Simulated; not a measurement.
Entries from a set of simulations; values are calculated unless marked as measured.

```
ZrInB in the AlB2 type: lattice stability ahead of a resistivity run
1.0
     3.87067    0.00000    0.00000
    -1.93533    3.35210    0.00000
     0.00000    0.00000    3.72264
Zr B In
1 1 1
Direct
  0.00000 0.00000 0.00000
  0.33333 0.66667 0.50000
  0.66667 0.33333 0.50000
# method: DFT PBEsol, scalar-relativistic, plane waves, PAW; PAW set soft_1
# program: unnamed code
# settings of one run: cutoff 420 eV, 6×6×6 k-mesh, Methfessel-Paxton occupations, smearing width 0.2 eV, 3×3×2 q-mesh, PAW set soft 1
# cost: 7 runs, 4.8 min in all on 4 threads of Arm Neoverse V1, shared host (the runs of this entry)
# notes: The structure was built from a prototype and need not be the compound’s stable phase. The program’s warnings: phonon interpolation lacks quadrupole term and vibrations at or below zero. The structure is a hand-built model. The structure was built by hand as an ordered model, and its stability against other phases was not tested.
# phonon run of the rows without a label of their own: PBEsol, q 3×3×2, k 6×6×6
# softest mode on the q mesh: -197 cm⁻¹ at q = (0, 0, 0)
# highest frequency, solved or plainly interpolated: 587 cm⁻¹
```

[Logs are printed without paths, hosts, clocks, repeated set-up lines and the standing remarks that a program may print on its own settings, such as how far it seeks lower states.]

[Hosts, paths, dates, database ids (printed as entryN), source tags and the programs' standing remarks are cut or masked in the printed files.]
